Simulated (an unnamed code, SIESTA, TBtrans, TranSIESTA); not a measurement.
# two Li(110) faces with their outer planes 3.9 Å apart: electron transport

Which level of theory is enough for the transmission of two Li(110) faces with their outer planes 3.9 Å apart? The current runs along the third cell vector; the first and last atoms are layers of the leads.

Program: SIESTA 5.4.2, TranSIESTA 5.4.2, TBtrans 5.4.2 and the unnamed code. Level of theory: PBE, numerical atomic orbitals (DZP), PseudoDojo norm-conserving files converted to PSML; other levels are named step by step, in the first sound run; inputs show where later runs differ. Results are calculated unless marked as measured.

This is a report of a sequence of runs, with most program output left out.

## Step 1: The starting structure

The cell holds 12 atoms: 12 Li. Cell: a = 3.440 Å, b = 2.979 Å, c = 30.657 Å, α = 90.0°, β = 90.0°, γ = 54.7°. Regions: left electrode layer, 4 atoms (4 Li); scattering region, 4 atoms (4 Li); right electrode layer, 4 atoms (4 Li). The structure's axis is c.

Coordinates:

```
Li
1.0
     3.44000    0.00000    0.00000
     1.72000    2.43245    0.00000
     0.00000    0.00000   30.65692
Li
12
Direct
  0.00000 0.00000 0.03967
  0.50000 0.00000 0.11902
  0.00000 0.00000 0.19836
  0.50000 0.00000 0.27770
  0.00000 0.00000 0.35705
  0.50000 0.00000 0.43639
  0.00000 0.00000 0.56361
  0.50000 0.00000 0.64295
  0.00000 0.00000 0.72230
  0.50000 0.00000 0.80164
  0.00000 0.00000 0.88098
  0.50000 0.00000 0.96033
```

## Step 2: One principal layer of the lead

First the electrode alone: a periodic run of one principal layer, saved for the self-energies. Its Fermi level is the reference for all that follows.

File ELEC.fdf:

```
SystemLabel ELEC
NumberOfAtoms 4
NumberOfSpecies 1
%block ChemicalSpeciesLabel
  1 3 Li
%endblock ChemicalSpeciesLabel
LatticeConstant 1.0 Ang
%block LatticeVectors
  3.440000 0.000000 0.000000
  1.720000 2.432447 0.000000
  0.000000 0.000000 9.729789
%endblock LatticeVectors
AtomicCoordinatesFormat Ang
%block AtomicCoordinatesAndAtomicSpecies
  0.000000 0.000000 1.216224 1
  1.720000 0.000000 3.648671 1
  0.000000 0.000000 6.081118 1
  1.720000 0.000000 8.513566 1
%endblock AtomicCoordinatesAndAtomicSpecies
XC.Functional GGA
XC.Authors PBE
PAO.BasisSize DZP
PAO.EnergyShift 0.01 Ry
PAO.SplitNorm 0.15
Mesh.Cutoff 300 Ry
ElectronicTemperature 300 K
Spin non-polarized
MaxSCFIterations 200
SCF.MustConverge true
SCF.DM.Tolerance 0.0001
SCF.H.Tolerance 0.001 eV
SCF.Mixer.Method Pulay
SCF.Mixer.Weight 0.05
SCF.Mixer.History 10
WriteMullikenPop 1
PAO.Polarization.NonPerturbative true
%block kgrid.MonkhorstPack
  8 0 0 0.0
  0 10 0 0.0
  0 0 10 0.0
%endblock kgrid.MonkhorstPack
Diag.ParallelOverK true
TS.HS.Save true
TS.DE.Save true
```

On the command line:

```console
$ OMP_NUM_THREADS=1 mpirun -n 4 siesta ELEC.fdf > dzp.lead.out
```

Numbers from this step:

| Property | Result |
| --- | --- |
| free energy | -783.4284 eV |
| Fermi energy | -6.064 eV |
| orbitals | 24 |
| largest coupling past the next principal layer | 0 eV |

SIESTA lists orbital radii in bohr. The longest on the lead's atoms, 8.99 bohr, is 4.76 Å, so two such orbitals overlap up to 9.51 Å; the nearest atoms of layers two apart are 12.28 Å apart. The projectors of the pseudopotentials let the Hamiltonian reach a little farther than the overlap.

A principal layer may touch only the next one. The stored Hamiltonian has no element past the next layer.

## Step 3: The junction at zero bias, case PBE, DZP

This step: PBE, numerical atomic orbitals (DZP), PseudoDojo norm-conserving files converted to PSML; open system by non-equilibrium Green functions (TranSIESTA 5.4.2).

Now the junction itself. A periodic cycle gives a start, then the density is found from Green functions with open boundaries, summed on a complex contour that starts below the deepest valence shell.

File DEV.fdf:

```
SystemLabel DEV
NumberOfAtoms 12
NumberOfSpecies 1
%block ChemicalSpeciesLabel
  1 3 Li
%endblock ChemicalSpeciesLabel
LatticeConstant 1.0 Ang
%block LatticeVectors
  3.440000 0.000000 0.000000
  1.720000 2.432447 0.000000
  0.000000 0.000000 30.656921
%endblock LatticeVectors
AtomicCoordinatesFormat Ang
%block AtomicCoordinatesAndAtomicSpecies
  0.000000 0.000000 1.216224 1
  1.720000 0.000000 3.648671 1
  0.000000 0.000000 6.081118 1
  1.720000 0.000000 8.513566 1
  0.000000 0.000000 10.946013 1
  1.720000 0.000000 13.378460 1
  0.000000 0.000000 17.278460 1
  1.720000 0.000000 19.710908 1
  0.000000 0.000000 22.143355 1
  1.720000 0.000000 24.575802 1
  0.000000 0.000000 27.008250 1
  1.720000 0.000000 29.440697 1
%endblock AtomicCoordinatesAndAtomicSpecies
XC.Functional GGA
XC.Authors PBE
PAO.BasisSize DZP
PAO.EnergyShift 0.01 Ry
PAO.SplitNorm 0.15
Mesh.Cutoff 300 Ry
ElectronicTemperature 300 K
Spin non-polarized
MaxSCFIterations 200
SCF.MustConverge true
SCF.DM.Tolerance 0.002
SCF.H.Tolerance 0.03 eV
TS.SCF.DM.Tolerance 0.0001
TS.SCF.H.Tolerance 2.205e-04 Ry
SCF.Mixer.Method Pulay
SCF.Mixer.Weight 0.05
SCF.Mixer.History 10
WriteMullikenPop 1
PAO.Polarization.NonPerturbative true
%block kgrid.MonkhorstPack
  8 0 0 0.0
  0 10 0 0.0
  0 0 2 0.0
%endblock kgrid.MonkhorstPack
%block TS.Elecs
  Left
  Right
%endblock TS.Elecs
%block TS.Elec.Left
  HS ELEC.TSHS
  DM-init bulk
  chemical-potential Left
  semi-inf-direction -A3
  electrode-position 1
  bulk true
  Eta 0.0001 eV
  Out-of-core true
  tbt.Out-of-core false
%endblock TS.Elec.Left
%block TS.Elec.Right
  HS ELEC.TSHS
  DM-init bulk
  chemical-potential Right
  semi-inf-direction +A3
  electrode-position end -1
  bulk true
  Eta 0.0001 eV
  Out-of-core true
  tbt.Out-of-core false
%endblock TS.Elec.Right
%block TS.ChemPots
  Left
  Right
%endblock TS.ChemPots
%block TS.ChemPot.Left
  mu V/2
  contour.eq
    begin
      C-Left
      T-Left
    end
%endblock TS.ChemPot.Left
%block TS.Contour.C-Left
  part circle
  from -70.0 eV + V/2 to -10 kT + V/2
  points 40
  method g-legendre
%endblock TS.Contour.C-Left
%block TS.Contour.T-Left
  part tail
  from prev to inf
  points 10
  method g-fermi
%endblock TS.Contour.T-Left
%block TS.ChemPot.Right
  mu -V/2
  contour.eq
    begin
      C-Right
      T-Right
    end
%endblock TS.ChemPot.Right
%block TS.Contour.C-Right
  part circle
  from -70.0 eV - V/2 to -10 kT - V/2
  points 40
  method g-legendre
%endblock TS.Contour.C-Right
%block TS.Contour.T-Right
  part tail
  from prev to inf
  points 10
  method g-fermi
%endblock TS.Contour.T-Right
TS.Elecs.Neglect.Principal true
TS.Contours.Eq.Pole 2.5 eV
%block TS.Contours.nEq
  neq
%endblock TS.Contours.nEq
%block TS.Contour.nEq.neq
  part line
  from -|V|/2 - 5 kT to |V|/2 + 5 kT
  delta 0.02 eV
  method mid-rule
%endblock TS.Contour.nEq.neq
Diag.ParallelOverK true
SaveElectrostaticPotential true
DM.UseSaveDM true
SolutionMethod transiesta
TS.Voltage 0 eV
TS.SCF.dQ.Converge false
TS.Contours.nEq.Eta 0.005 eV
```

On the command line:

```console
$ OMP_NUM_THREADS=1 mpirun -n 4 siesta DEV.fdf > dzp.scf0.out
```

This step gave:

```yaml
orbitals: 72
excess_charge_of_the_open_region: 0.00138 e
```

The open region is not held to a fixed charge; it ends 0.0014 electron over neutrality, which is small.

## Step 4: Transmission at zero bias, case PBE, DZP

This step: PBE, numerical atomic orbitals (DZP), PseudoDojo norm-conserving files converted to PSML; open system by non-equilibrium Green functions (TBtrans 5.4.2).

T(E) comes from the Green function of the saved Hamiltonian with both leads attached, energy by energy.

File TBT.fdf:

```
TS.Voltage 0 eV
%block TBT.k
  14 0 0 0.0
  0 18 0 0.0
  0 0 1 0.0
%endblock TBT.k
%block TBT.Contour.line
  from -1.02 eV to 1.02 eV
  delta 0.04 eV
  method mid-rule
%endblock TBT.Contour.line
TBT.T.Bulk true
TBT.DOS.Gf true
TBT.T.Eig 0
TBT.Elecs.Eta 0.0001 eV
%include DEV.fdf
```

On the command line:

```console
$ OMP_NUM_THREADS=1 mpirun -n 4 tbtrans TBT.fdf > dzp.tbt0.out
```

Numbers from this step:

| Item | Value |
| --- | --- |
| transmission at the Fermi level | 0.4841 |
| open channels of the lead | 0.8606 |
| conductance | 0.4838 G₀ |
| conductance per area | 4.48e14 S/m² |
| thermopower | -2.320 μV/K |

One spin. Table of transmission by energy, zero at the Fermi level:

| energy (eV) | transmission |
| --- | --- |
| -1.000 | 0.293 |
| -0.920 | 0.310 |
| -0.800 | 0.334 |
| -0.720 | 0.351 |
| -0.600 | 0.374 |
| -0.520 | 0.387 |
| -0.440 | 0.402 |
| -0.320 | 0.426 |
| -0.240 | 0.442 |
| -0.160 | 0.457 |
| -0.040 | 0.478 |
| 0.000 | 0.484 |
| 0.040 | 0.490 |
| 0.160 | 0.504 |
| 0.240 | 0.508 |
| 0.320 | 0.508 |
| 0.440 | 0.506 |
| 0.520 | 0.496 |
| 0.600 | 0.493 |
| 0.720 | 0.497 |
| 0.800 | 0.498 |
| 0.920 | 0.482 |
| 1.000 | 0.471 |

At the mean Fermi level; k in fractions of b1, b2. Transmission by k, the first 40 of 128 rows:

| k1 | k2 | weight | t |
| --- | --- | --- | --- |
| -0.4286 | 1.57e-17 | 0.007937 | 0.4195 |
| -0.3571 | -1.40e-17 | 0.007937 | 0.5828 |
| -0.2857 | -3.10e-18 | 0.007937 | 0.7871 |
| -0.2143 | 7.83e-18 | 0.007937 | 0.9709 |
| -0.1429 | -1.55e-18 | 0.007937 | 0.967 |
| -0.07143 | -7.75e-19 | 0.007937 | 0.7782 |
| 0 | 0 | 0.003968 | 0.6613 |
| 0.5 | -2.50e-17 | 0.003968 | 0.1487 |
| -0.4286 | 0.05556 | 0.007937 | 0.2946 |
| -0.3571 | 0.05556 | 0.007937 | 0.4822 |
| -0.2857 | 0.05556 | 0.007937 | 0.658 |
| -0.2143 | 0.05556 | 0.007937 | 0.8741 |
| -0.1429 | 0.05556 | 0.007937 | 0.9985 |
| -0.07143 | 0.05556 | 0.007937 | 0.918 |
| 0 | 0.05556 | 0.007937 | 0.7575 |
| 0.07143 | 0.05556 | 0.007937 | 0.7542 |
| 0.1429 | 0.05556 | 0.007937 | 0.9116 |
| 0.2143 | 0.05556 | 0.007937 | 0.9991 |
| 0.2857 | 0.05556 | 0.007937 | 0.8779 |
| 0.3571 | 0.05556 | 0.007937 | 0.6635 |
| 0.4286 | 0.05556 | 0.007937 | 0.4977 |
| 0.5 | 0.05556 | 0.007937 | 0.2897 |
| -0.4286 | 0.1111 | 0.007937 | 3.39e-10 |
| -0.3571 | 0.1111 | 0.007937 | 0.3583 |
| -0.2857 | 0.1111 | 0.007937 | 0.5151 |
| -0.2143 | 0.1111 | 0.007937 | 0.7107 |
| -0.1429 | 0.1111 | 0.007937 | 0.9145 |
| -0.07143 | 0.1111 | 0.007937 | 1 |
| 0 | 0.1111 | 0.007937 | 0.9366 |
| 0.07143 | 0.1111 | 0.007937 | 0.8756 |
| 0.1429 | 0.1111 | 0.007937 | 0.9301 |
| 0.2143 | 0.1111 | 0.007937 | 0.9996 |
| 0.2857 | 0.1111 | 0.007937 | 0.9252 |
| 0.3571 | 0.1111 | 0.007937 | 0.7256 |
| 0.4286 | 0.1111 | 0.007937 | 0.5293 |
| 0.5 | 0.1111 | 0.007937 | 0.3687 |
| -0.4286 | 0.1667 | 0.007937 | 0.1599 |
| -0.3571 | 0.1667 | 0.007937 | 0.0741 |
| -0.2857 | 0.1667 | 0.007937 | 0.3794 |
| -0.2143 | 0.1667 | 0.007937 | 0.5275 |

Mulliken DOS an atom, one spin over height of the atomic layer and energy from the Fermi level.

Values in states/eV, 22 rows by 4 columns, each cell a mean:
```
0.164 0.219 0.219 0.164
0.190 0.238 0.238 0.190
0.205 0.246 0.246 0.205
0.200 0.243 0.243 0.200
0.182 0.239 0.239 0.182
0.187 0.246 0.246 0.187
0.194 0.253 0.253 0.194
0.186 0.249 0.249 0.186
0.199 0.253 0.253 0.199
0.209 0.251 0.251 0.209
0.215 0.247 0.247 0.215
0.206 0.240 0.240 0.206
0.193 0.233 0.233 0.193
0.191 0.225 0.225 0.191
0.173 0.211 0.211 0.173
0.152 0.197 0.197 0.152
0.139 0.191 0.191 0.139
0.148 0.193 0.193 0.148
0.163 0.196 0.196 0.163
0.168 0.193 0.193 0.168
0.160 0.185 0.185 0.160
0.161 0.182 0.182 0.161
```
Columns: height of the atomic layer (Å) from 10.9 to 19.7 (not evenly spaced); rows upwards: energy from the Fermi level (eV) from -1 to 1.

One spin. Open channels of the lead against energy, zero at the Fermi level:

energy (eV), open channels of the lead and a bar from the least value:
```
   -1.000      0.638 
   -0.920      0.639 
   -0.800      0.678 ####
   -0.720      0.686 #####
   -0.600      0.686 #####
   -0.520      0.686 #####
   -0.440      0.718 #########
   -0.320      0.773 ###############
   -0.240      0.805 ##################
   -0.160      0.821 ####################
   -0.040      0.861 ########################
    0.000      0.861 ########################
    0.040      0.869 #########################
    0.160      0.884 ###########################
    0.240      0.892 ###########################
    0.320      0.900 ############################
    0.440      0.908 #############################
    0.520      0.916 ##############################
    0.600      0.845 ######################
    0.720      0.861 ########################
    0.800      0.845 ######################
    0.920      0.805 ##################
    1.000      0.750 ############
```

One spin; device region. Table of density of states, device by energy, zero at the Fermi level; read off at these points:

| energy (eV) | density of states, device (states/eV) |
| --- | --- |
| -1.000 | 0.671 |
| -0.960 | 0.695 |
| -0.880 | 0.681 |
| -0.840 | 0.701 |
| -0.800 | 0.719 |
| -0.760 | 0.733 |
| -0.720 | 0.727 |
| -0.680 | 0.714 |
| -0.640 | 0.698 |
| -0.560 | 0.663 |
| -0.520 | 0.647 |
| -0.440 | 0.692 |
| -0.400 | 0.697 |
| -0.360 | 0.738 |
| -0.280 | 0.802 |
| -0.240 | 0.831 |
| -0.200 | 0.847 |
| -0.120 | 0.851 |
| -0.080 | 0.855 |
| -0.040 | 0.907 |
| 0.000 | 0.923 |
| 0.040 | 0.931 |
| 0.080 | 0.917 |
| 0.120 | 0.919 |
| 0.200 | 0.921 |
| 0.240 | 0.904 |
| 0.280 | 0.874 |
| 0.360 | 0.882 |
| 0.400 | 0.902 |
| 0.440 | 0.890 |
| 0.520 | 0.872 |
| 0.560 | 0.866 |
| 0.640 | 0.850 |
| 0.680 | 0.876 |
| 0.720 | 0.902 |
| 0.800 | 0.911 |
| 0.840 | 0.877 |
| 0.880 | 0.850 |
| 0.960 | 0.770 |
| 1.000 | 0.738 |

The conductance is 0.484 G0. By hand: With G0 = 2e²/h = 77.48 µS, G = 0.484 × 77.48 µS = 37.5 µS, a resistance of 26.7 kΩ a cell. Mott's formula S = −(π²k²T/3e) d ln T/dE has the factor 7.33 µV/K × eV at 300 K; T(−0.05 eV) = 0.4759 and T(+0.05 eV) = 0.4916 give a slope of 0.324 per eV and S ≈ -2.37 µV/K, against -2.32 from the full integral. Per area that is a resistance of 0.00223 Ω µm², or 0.978 fΩ m² once the contact resistance of the lead's 0.8607 channels (thermal mean) is taken off.

## Step 5: The same cell by plane waves

This step: PBE, plane waves with PAW; transmission by layers (unnamed code).

Plane waves have no basis tied to the atoms, so this run checks the orbital bases from outside. It uses PAW potentials and a periodic cell whose end atoms stand for the leads. Level: PBE, plane waves with PAW; transmission by layers.

File input.yaml:

```yaml
crystal:
  lattice:
    - [3.44, 0.0, 0.0]
    - [1.72, 2.4324473273, 0.0]
    - [0.0, 0.0, 30.6569206001]
  atoms:
    - { symbol: Li, position: [0.0, 0.0, 0.0396720753] }
    - { symbol: Li, position: [0.5, 0.0, 0.119016226] }
    - { symbol: Li, position: [0.0, 0.0, 0.1983603767] }
    - { symbol: Li, position: [0.5, 0.0, 0.2777045274] }
    - { symbol: Li, position: [0.0, 0.0, 0.357048678] }
    - { symbol: Li, position: [0.5, 0.0, 0.4363928287] }
    - { symbol: Li, position: [0.0, 0.0, 0.5636071713] }
    - { symbol: Li, position: [0.5, 0.0, 0.642951322] }
    - { symbol: Li, position: [0.0, 0.0, 0.7222954726] }
    - { symbol: Li, position: [0.5, 0.0, 0.8016396233] }
    - { symbol: Li, position: [0.0, 0.0, 0.880983774] }
    - { symbol: Li, position: [0.5, 0.0, 0.9603279247] }
kpoints:
  mp_grid: { grid: [8, 10, 1] }
hamiltonian:
  xc: pbe
scf:
  occupations: { method: fermi_dirac, width: 0.05 }
output:
  transmission: { leads: [[0, 2]], e_range: [-1.0, 1.0], de: 0.04, kmesh: [14, 18] }
  write_potential: true
  write_density: true
  volumetric_format: npy
```

On the command line:

```console
$ dft run input.yaml --threads 4 --pin off --max-ram 8192MiB --backend cpu --events-out ev --progress --plain --runs-dir out
```

The job ended after 75 s (4 threads; peak memory 0.74 GiB).

This step gave:

| Property | Result |
| --- | --- |
| free energy | -2455.9936 eV |
| transmission at the Fermi level | 0.4720 |

One spin. The transmission by energy, zero at the Fermi level:

| energy (eV) | transmission |
| --- | --- |
| -1.000 | 0.291 |
| -0.920 | 0.307 |
| -0.880 | 0.315 |
| -0.800 | 0.331 |
| -0.720 | 0.346 |
| -0.640 | 0.361 |
| -0.600 | 0.369 |
| -0.520 | 0.384 |
| -0.440 | 0.395 |
| -0.360 | 0.412 |
| -0.320 | 0.419 |
| -0.240 | 0.431 |
| -0.160 | 0.448 |
| -0.120 | 0.454 |
| -0.040 | 0.466 |
| 0.000 | 0.472 |
| 0.040 | 0.476 |
| 0.120 | 0.483 |
| 0.160 | 0.486 |
| 0.240 | 0.489 |
| 0.320 | 0.491 |
| 0.360 | 0.492 |
| 0.400 | 0.492 |
| 0.440 | 0.492 |
| 0.520 | 0.479 |
| 0.600 | 0.483 |
| 0.640 | 0.488 |
| 0.720 | 0.489 |
| 0.800 | 0.484 |
| 0.880 | 0.478 |
| 0.920 | 0.467 |
| 1.000 | 0.466 |

One spin. Open channels of the lead against energy, zero at the Fermi level:

energy (eV), open channels of the lead and a bar from the least value:
```
   -1.000      0.631 
   -0.960      0.639 #
   -0.880      0.639 #
   -0.840      0.663 ###
   -0.800      0.687 ######
   -0.720      0.687 ######
   -0.680      0.671 ####
   -0.640      0.687 ######
   -0.560      0.679 #####
   -0.520      0.687 ######
   -0.440      0.710 #########
   -0.400      0.742 ############
   -0.360      0.774 ###############
   -0.280      0.806 ###################
   -0.240      0.806 ###################
   -0.200      0.813 ####################
   -0.120      0.837 ######################
   -0.080      0.845 #######################
   -0.040      0.861 #########################
    0.000      0.869 ##########################
    0.040      0.869 ##########################
    0.080      0.861 #########################
    0.120      0.877 ###########################
    0.200      0.893 ############################
    0.240      0.885 ###########################
    0.280      0.893 ############################
    0.360      0.909 ##############################
    0.400      0.893 ############################
    0.440      0.885 ###########################
    0.520      0.845 #######################
    0.560      0.837 ######################
    0.640      0.845 #######################
    0.680      0.861 #########################
    0.720      0.845 #######################
    0.800      0.853 ########################
    0.840      0.821 #####################
    0.880      0.806 ###################
    0.960      0.750 #############
    1.000      0.750 #############
```

The transmission at the Fermi level is 0.472.

The transmission at the Fermi level comes to 0.472.

## Step 6: Self-consistent junction, 0 V, case basis DZ

This step: PBE, numerical atomic orbitals (DZ), PseudoDojo norm-conserving files converted to PSML; open system by non-equilibrium Green functions (TranSIESTA 5.4.2).

Changed here: basis DZ. A smaller basis is cheaper as a rule and a larger one more complete; the conductance shows what that is worth. The electrode was run again at this level first.

DEV.fdf, as its differences from that of step 3:

```diff
@@ -29,3 +29,3 @@
 XC.Authors PBE
-PAO.BasisSize DZP
+PAO.BasisSize DZ
 PAO.EnergyShift 0.01 Ry
```

On the command line:

```console
$ OMP_NUM_THREADS=1 mpirun -n 4 siesta DEV.fdf > dz.scf0.out
```

The open region is not held to a fixed charge; it ends 0.0047 electron over neutrality, which is small.

## Step 7: T(E) at 0 V, case basis DZ

This step: PBE, numerical atomic orbitals (DZ), PseudoDojo norm-conserving files converted to PSML; open system by non-equilibrium Green functions (TBtrans 5.4.2).

TBT.fdf is that of step 4.

On the command line:

```console
$ OMP_NUM_THREADS=1 mpirun -n 4 tbtrans TBT.fdf > dz.tbt0.out
```

One spin. Table of transmission by energy, zero at the Fermi level:

energy (eV), transmission and a bar from the least value:
```
   -1.000      0.251 
   -0.920      0.260 #
   -0.880      0.264 ##
   -0.800      0.274 ###
   -0.720      0.284 ####
   -0.640      0.294 #####
   -0.600      0.299 ######
   -0.520      0.308 #######
   -0.440      0.317 ########
   -0.360      0.326 #########
   -0.320      0.330 ##########
   -0.240      0.339 ###########
   -0.160      0.349 ############
   -0.120      0.354 #############
   -0.040      0.364 ##############
    0.000      0.369 ###############
    0.040      0.374 ################
    0.120      0.384 #################
    0.160      0.389 #################
    0.240      0.398 ##################
    0.320      0.407 ####################
    0.360      0.412 ####################
    0.440      0.421 #####################
    0.520      0.430 #######################
    0.600      0.439 ########################
    0.640      0.444 ########################
    0.720      0.454 ##########################
    0.800      0.466 ###########################
    0.880      0.476 ############################
    0.920      0.480 #############################
    1.000      0.490 ##############################
```

The conductance is 0.369 G0, 24 % under that of the case PBE, DZP. Per area that is a resistance of 0.00293 Ω µm², or 1.68 fΩ m² once the contact resistance of the lead's 0.8675 channels (thermal mean) is taken off.

## Step 8: Self-consistent junction, 0 V, case basis SZP

This step: PBE, numerical atomic orbitals (SZP), PseudoDojo norm-conserving files converted to PSML; open system by non-equilibrium Green functions (TranSIESTA 5.4.2).

Changed here: basis SZP. A smaller basis is cheaper as a rule and a larger one more complete; the conductance shows what that is worth. The electrode was run again at this level first.

DEV.fdf, as its differences from that of step 6:

```diff
@@ -29,3 +29,3 @@
 XC.Authors PBE
-PAO.BasisSize DZ
+PAO.BasisSize SZP
 PAO.EnergyShift 0.01 Ry
```

On the command line:

```console
$ OMP_NUM_THREADS=1 mpirun -n 4 siesta DEV.fdf > szp.scf0.out
```

The open region is not held to a fixed charge; it ends 9.4e-4 electron over neutrality, which is small.

(Continued in part 2 of 2.)

[Logs are printed without paths, hosts, clocks, repeated set-up lines and the standing remarks that a program may print on its own settings, such as how far it seeks lower states.]

[Hosts, paths, dates, database ids (printed as entryN), source tags and the programs' standing remarks are cut or masked in the printed files.]
